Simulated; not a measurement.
# Dipole repulsion and the weakening of the Cs bond on Ir(111) between 1/9 and 1/4 monolayer

Caesium lowers the work function of iridium strongly, and its bond to the surface weakens as the layer fills. Anyone who runs a caesiated emitter needs both facts, since the bond decides how long the layer stays. I have total energies and work functions from the same density-functional runs, and I want to know whether the work functions alone explain the weakening between 1/9 and 1/4 monolayer.

## From work function to dipole

I treat the metal as a perfect conductor ending at an image plane, and each adatom as a charge $q$ at height $d$ above it, with $\mu=qd$. For the mean potential I may smear $n$ adatoms an area into a sheet. The field between sheet and image plane is $nq/\varepsilon_0$, and it lowers the barrier for an electron leaving the metal. The work function changes by

$$\Delta\phi=-\frac{e\,n\,\mu}{\varepsilon_0}.$$

## Repulsion in the layer

Two adatoms a distance $r$ apart repel directly, and each is attracted by the other's image:

$$w(r)=\frac{q^2}{4\pi\varepsilon_0}\left[\frac1r-\frac1{\sqrt{r^2+4d^2}}\right]\approx\frac{2\mu^2}{4\pi\varepsilon_0 r^3}.$$

The last form assumes $r\gg 2d$, which I shall have to question at 1/4 monolayer. The attraction of a charge to its own image is there for a lone adatom too, so it is no part of this repulsion. Its change with the charge belongs to the adatom's own response, treated below.

Each pair is shared between two adatoms, so the energy an adatom is

$$\frac12\sum\frac{2\mu^2}{4\pi\varepsilon_0r^3}=\mu^2K,\qquad K=\frac{S\,n^{3/2}}{4\pi\varepsilon_0}.$$

Here $S=n^{-3/2}\sum r^{-3}$ for a triangular net. I sum it over all neighbours out to a large radius $R$ and add the rest as an integral, $\int_R^\infty 2\pi n r\,dr/r^3=2\pi n/R$.

## A dipole that gives way

The neighbours' field pushes electrons back towards the adatom. I take this response as linear, with polarisability $\alpha$ and lone dipole $\mu_0$:

$$U=\frac{(\mu-\mu_0)^2}{2\alpha}+\mu^2K.$$

Setting $dU/d\mu=0$ gives $\mu_0-\mu=2\alpha\mu K$, hence Topping's line

$$\frac1\mu=\frac1{\mu_0}+\frac{2\alpha}{\mu_0}K.$$

Putting the same condition into the first term turns it into $(\mu_0-\mu)\mu K$, so that

$$U=\mu\mu_0K.$$

Two dipoles fix the line, and its intercept gives $\mu_0$. That looks like a risky extrapolation, but the line also gives $K_2/\mu_1-K_1/\mu_2=(K_2-K_1)/\mu_0$, and therefore

$$U_2-U_1=\mu_0\mu_1\mu_2\left(\frac{K_2}{\mu_1}-\frac{K_1}{\mu_2}\right)=\mu_1\mu_2\,(K_2-K_1).$$

The lone dipole cancels from the change.

| quantity | symbol | value | unit | origin |
| --- | --- | --- | --- | --- |
| area of the 1×1 cell | $A_1$ | 6.385 | Å² | from the measured lattice constant |
| work function of the clean face | $\phi_0$ | 5.486 | eV | computed [1] |
| work function at 1/9 ML | $\phi_1$ | 1.979 | eV | computed [1] |
| work function at 1/4 ML | $\phi_2$ | 1.545 | eV | computed [1] |
| lattice sum Σ 1/r³ over a triangular net, in units of n^(3/2) | $S$ | 8.893 | – | pure number |
| total energy of the clean slab, 1×1 cell | $E_{clean}$ | −47739.4651 | eV | computed [1] |
| total energy of the cell of 9 surface atoms with one Cs | $E_1$ | −4.35327918×10⁵ | eV | computed [1] |
| total energy of the cell of 4 surface atoms with one Cs | $E_2$ | −1.96630064×10⁵ | eV | computed [1] |

[1] Computed: unnamed code, plane-wave DFT, PBE, built-in PAW.

Constants: $e^2/4\pi\varepsilon_0$ = 14.4 eV Å.

## The numbers

Index 1 is 1/9 monolayer, index 2 is 1/4. The adatom densities are

$$n_1=\frac1{9\times6.385}=0.01740\ \text{Å}^{-2},\qquad n_2=\frac1{4\times6.385}=0.03915\ \text{Å}^{-2}.$$

With $e^2/4\pi\varepsilon_0=14.4$ eV Å, the Helmholtz relation gives dipoles in $e$ Å, positive end outwards:

$$\mu_1=\frac{5.486-1.979}{4\pi\times14.4\times0.01740}=1.11\ e\,\text{Å},$$

$$\mu_2=\frac{5.486-1.545}{4\pi\times14.4\times0.03915}=0.556\ e\,\text{Å}.$$

The dipole halves. The intercept of Topping's line is

$$\mu_0=\frac{0.03915^{1.5}-0.01740^{1.5}}{0.03915^{1.5}/1.11-0.01740^{1.5}/0.556}=1.91\ e\,\text{Å}.$$

The repulsion energies follow:

$$U_1=14.4\times8.893\times1.11\times1.91\times0.01740^{1.5}=0.623\ \text{eV},$$

$$U_2=14.4\times8.893\times0.556\times1.91\times0.03915^{1.5}=1.05\ \text{eV},$$

$$\Delta U=1.05-0.623=0.427\ \text{eV}.$$

For the full calculation I subtract the clean slab from each cell. Both cells hold one Cs, so the energy of the free atom cancels:

$$\Delta E_{ad}=(E_2-4E_{clean})-(E_1-9E_{clean}).$$

All digits must be kept here, because the brackets are thousands of eV and nearly equal:

$$\begin{aligned}\Delta E_{ad}={}&(-196630.064+4\times47739.4651)\\&-(-435327.918+9\times47739.4651)=0.528\ \text{eV}.\end{aligned}$$

The positive sign means a weaker bond at the higher coverage.

| quantity | by hand | reference | unit | hand value less reference |
| --- | --- | --- | --- | --- |
| change of adsorption energy | 0.427 | 0.528 (a) | eV | −0.101 |

(a) Full calculation: the total energies in the data.

## What the miss says about Cs on Ir(111)

Taken as it stands, dipole repulsion gives about four fifths of the computed weakening. The reference is a PBE total-energy difference, not a measurement. Its numerical noise is some hundredths of an eV, so the shortfall of 0.101 eV is probably real, though not by a wide margin.

The point-dipole form does not explain the shortfall; it hides part of it. If the adatom carries at most one elementary charge, a lone dipole of 1.91 $e$ Å needs $d$ of roughly 2 Å or more. The nearest neighbours are roughly 5.4 Å apart at 1/4 monolayer and 8.1 Å at 1/9. For these distances the full $w(r)$ lies below the point form by roughly a quarter and a seventh. Nearest pairs make up about half the lattice sum, so $K_2-K_1$, and $\Delta U$ with it, falls by about a fifth, or nearly 0.1 eV, once the smaller corrections for farther pairs are added. The better electrostatic share is then about two thirds.

The linear response can err the other way. At the minimum $dU/dK=\mu^2$, so the change depends on how the dipole falls between the two coverages. If $\mu$ itself, rather than $1/\mu$, were linear in $K$, the mean of $\mu^2$ would be $(\mu_1^2+\mu_1\mu_2+\mu_2^2)/3$. With $\mu_1\approx2\mu_2$ this is 7/6 of $\mu_1\mu_2$, which adds roughly 0.07 eV. A work function at an intermediate coverage would test this.

Whatever remains beyond the numerical noise must come from interactions outside the dipole model. Direct overlap of the Cs 6s orbitals is an unlikely source, since it should bind the adatoms to each other and reduce the weakening. I conjecture that adatoms competing for the same surface electrons contribute, but nothing here shows it.

The softness of the caesium dipole is the firmer result. A dipole held at $\mu_1$ would have given $\mu_1^2(K_2-K_1)$, about twice my estimate and well above the full calculation. The weakening between 1/9 and 1/4 monolayer is thus mostly electrostatic, between two thirds and four fifths of it, and it stays this small because the adatoms take back electrons as they crowd together.

Wall times in the study that this comes from, which may hold more runs than are used here (PBE, cutoff 420 eV), all on 4 threads of Arm Neoverse V1, shared host:

| run | formula | atoms | k-mesh | wall time |
| --- | --- | --- | --- | --- |
| relaxation of atoms | Ir | 4 | 12×12×1 | 9.9 s |
| relaxation of atoms | CsIr36 | 37 | 4×4×1 | 11 min |
| relaxation of atoms and DOS | CsIr16 | 17 | 6×6×1 | 3 min |
